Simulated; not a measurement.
# Pt(100) / 1 layer Rh(100) / Pt(100): conductance against the span of the transmission's k-mesh, part 2 of 2

Aim: how far does the span of the transmission's k-mesh move the conductance of Pt(100) / 1 layer Rh(100) / Pt(100), and what does each rung cost?

unnamed code; plane-wave DFT, PBE, PAW files; ballistic transport by layer matching (Landauer), zero bias.

So far, junction conductance per cell (G₀): step 4 (rung 3) 1.55; step 5 (rung 4) 1.53. Also lead conductance per cell (G₀): step 4 2.04; step 5 2.06.

### 6. Rung 5

This rung of a ladder sets the span of the transmission's k-mesh to 100 Å.

Input file input.yaml:

```yaml
crystal:
  lattice:
    - [2.7731313745, 0.0, 0.0]
    - [0.0, 2.7731313745, 0.0]
    - [0.0, 0.0, 19.4362846195]
  atoms:
    - { symbol: Pt, position: [0.0, 0.0, 0.0504443117] }
    - { symbol: Pt, position: [0.5, 0.5, 0.1513329352] }
    - { symbol: Pt, position: [0.0, 0.0, 0.2522215586] }
    - { symbol: Pt, position: [0.5, 0.5, 0.353110182] }
    - { symbol: Rh, position: [0.0, 0.0, 0.4495556883] }
    - { symbol: Pt, position: [0.5, 0.5, 0.5460011945] }
    - { symbol: Pt, position: [0.0, 0.0, 0.646889818] }
    - { symbol: Pt, position: [0.5, 0.5, 0.7477784414] }
    - { symbol: Pt, position: [0.0, 0.0, 0.8486670648] }
    - { symbol: Pt, position: [0.5, 0.5, 0.9495556883] }
kpoints:
  mp_grid: { grid: [11, 11, 2] }
hamiltonian:
  xc: pbe
scf:
  occupations: { method: fermi_dirac, width: 0.1 }
output:
  transmission:
    leads: [[0, 1]]
    kmesh: [38, 38]
    e_range: [-0.27, 0.27]
    de: 0.036
```

Command:

```sh
$ dft run input.yaml --threads 4 --pin off --max-ram 8192MiB --backend cpu --events-out ev --progress --plain --runs-dir out
```

Numbers of over 12 decimals in the logs are rounded to 6 here.

The log of the run:

```text
[...]
Crystal: 10 atoms, lattice volume = 149.470 Å³
Basis set: ecut = 420 eV, 2965 PW (Γ)
Bands: 108, of which v1, the nominal top of the filled ones, is band 90 counted from 1 (89 counted from 0)
Symmetry: 16 space group operations
[...]
k-points: 42 of 242
[...]
--- Transmission ---
  basis      : 69 plane waves across, 37 finite elements along
  points     : 210, standing for a mesh of 38 x 38
[...]
filled         : 8.4 meV over the level at which it is neutral
    channels       : 2.097645e0 a spin
[...]
slowest decay  : 0.0190 /Å at (0.4737, 0.4211)
  junction   : crystal 0 to crystal 0, -0.70 to 16.78 Å
    transmission   : 1.519559e0 a spin
[...]
resistance     : 1.6502e-4 Ω µm² beyond half of each lead's own
[key lines of the parts left out:]
SCF converged after 9 iterations
Free energy (F): -119110.199686 eV
Fermi energy:    23.327258 eV
```

The job ended after 51 s (4 threads of AMD EPYC 9R45, shared host; peak memory 0.94 GiB).

Numbers from this step:

```yaml
ballistic_conductance_of_the_lead: 2.12e15 S/m²
estimated_errors_of_the_lead_s_conductance: 0, 2.4, 1.3 % (band edges, k-mesh, distance from neutral)
lead_conductance_per_cell: 2.101 G₀
conductance_of_the_junction: 1.57e15 S/m²
junction_conductance_per_cell: 1.557 G₀
estimated_errors_of_the_junction_s_conductance: 0.1, 11.4, 2.4, 23.5, 1.4 % (energy step, band edges, k-mesh, leads' steps, distance from neutral)
area_resistance_that_the_stack_adds_contact_term_taken_off_spin_by_spin: 0.1650 fΩ m²
```

The conductance of the junction is 1.6e15 S/m², 1.5 % over the 1.5e15 S/m² of the last finished run, within the error estimates, leads' steps apart, of 7.8 and 11 %. The estimate from the leads' steps, 24 %, is larger still.

### 7. Rung 6

This rung of a ladder sets the span of the transmission's k-mesh to 150 Å.

input.yaml: that of step 6 with these lines changed.

```diff
@@ -25,3 +25,3 @@
     leads: [[0, 1]]
-    kmesh: [38, 38]
+    kmesh: [56, 56]
     e_range: [-0.27, 0.27]
```

The log of the run:

```text
[...]
Crystal: 10 atoms, lattice volume = 149.470 Å³
Basis set: ecut = 420 eV, 2965 PW (Γ)
Bands: 108, of which v1, the nominal top of the filled ones, is band 90 counted from 1 (89 counted from 0)
Symmetry: 16 space group operations
[...]
k-points: 42 of 242
[...]
--- Transmission ---
  basis      : 69 plane waves across, 37 finite elements along
  points     : 435, standing for a mesh of 56 x 56
[...]
filled         : 8.3 meV over the level at which it is neutral
    channels       : 2.047513e0 a spin
[...]
slowest decay  : 0.0067 /Å at (0.3929, 0.1786)
  junction   : crystal 0 to crystal 0, -0.70 to 16.78 Å
    transmission   : 1.495563e0 a spin
[...]
resistance     : 1.6773e-4 Ω µm² beyond half of each lead's own
[key lines of the parts left out:]
SCF converged after 9 iterations
Free energy (F): -119110.199686 eV
Fermi energy:    23.327258 eV
```

Wall time 1.8 min (4 threads); peak memory 0.93 GiB.

This step gave:

* estimated errors of the lead's conductance: 0, 1.1, 1.4 % (band edges, k-mesh, distance from neutral)
* lead conductance per cell: 2.106 G₀
* conductance of the junction: 1.56e15 S/m²
* junction conductance per cell: 1.553 G₀
* estimated errors of the junction's conductance: 0, 0.2, 1.1, 7.4, 1.5 % (energy step, band edges, k-mesh, leads' steps, distance from neutral)
* area resistance that the stack adds (contact term taken off, spin by spin): 0.1677 fΩ m²

Per spin. The transmission, zone mean by energy, zero at the Fermi level:

```csv
energy (eV),"transmission, zone mean"
-0.270,1.87
-0.234,1.90
-0.198,1.91
-0.162,1.88
-0.126,1.85
-0.090,1.78
-0.054,1.70
-0.018,1.61
0.018,1.50
0.054,1.39
0.090,1.32
0.126,1.21
0.162,1.14
0.198,1.08
0.234,1.04
0.270,1.00
```

The conductance of the junction is 1.6e15 S/m², 0.27 % under the 1.6e15 S/m² of the last finished run, within the error estimates, leads' steps apart, of 11 and 1.5 %.

### 8. The ladder

Times are for 4 threads of AMD EPYC 9R45, shared host. The runs compared:

```csv
no.,rung (Å),conductance of the junction (S/m²),"area resistance that the stack adds (contact term taken off, spin by spin) (fΩ m²)",time,memory (GiB)
1,35,1.56e15,0.1543,11 s,0.94
2,60,1.55e15,0.1658,21 s,0.94
3,100,1.57e15,0.1650,51 s,0.94
4,150,1.56e15,0.1677,1.8 min,0.93
```

The runs together. Transmission, zone mean against energy, zero at the Fermi level:

```csv
energy (eV),35,60,100,150
-0.270,1.82,1.92,1.88,1.87
-0.234,1.89,1.91,1.90,1.90
-0.198,1.89,1.90,1.92,1.91
-0.162,1.89,1.89,1.90,1.88
-0.126,1.93,1.84,1.85,1.85
-0.090,1.85,1.77,1.76,1.78
-0.054,1.63,1.75,1.69,1.70
-0.018,1.58,1.62,1.62,1.61
0.018,1.51,1.46,1.52,1.50
0.054,1.44,1.35,1.39,1.39
0.090,1.28,1.31,1.30,1.32
0.126,1.15,1.20,1.23,1.21
0.162,1.04,1.14,1.17,1.14
0.198,1.03,1.06,1.10,1.08
0.234,1.07,1.03,1.05,1.04
0.270,1.04,1.02,1.00,1.00
```

### 9. What came out

```json
{
  "conductance, span of the transmission's k-mesh 35": "1.562×10¹⁵ S/m²",
  "conductance, span of the transmission's k-mesh 60": "1.546×10¹⁵ S/m²",
  "conductance, span of the transmission's k-mesh 100": "1.569×10¹⁵ S/m²",
  "conductance, span of the transmission's k-mesh 150": "1.565×10¹⁵ S/m²"
}
```

What this shows: Over the ladder the conductance spans 42 %. Distance from the last rung (150, 1.8 min): 10: 40 % in 4.4 s; 20: 9.9 % in 6.2 s; 35: 0.14 % in 11 s; 60: 1.2 % in 21 s; 100: 0.27 % in 51 s. From 35 on, every rung lies within 2 % of the last, at 10 % of its time. The area resistance, a difference of two terms and so more sensitive, spans 0.154 to 0.168 fΩ m² over the rungs at advised settings. The last rung is a reference, not a proven limit, and errors from the settings that all rungs share don't show in this ladder. Spin-orbit coupling is left out, which matters for Pt. Among the rungs at advised settings, the program's error estimates for the conductances, leads' steps apart, run from 1.5 to 14 %. Among the rungs at advised settings, the program's estimate of the error from the leads' steps alone runs to 24 %, although the steps are small; only longer leads would test it. Rh(100) is stretched by 3.1 % in plane to fit Pt(100).

[Logs are printed without paths, hosts, clocks, repeated set-up lines and the standing remarks that a program may print on its own settings, such as how far it seeks lower states.]

[Hosts, paths, dates, database ids (printed as entryN), source tags and the programs' standing remarks are cut or masked in the printed files.]
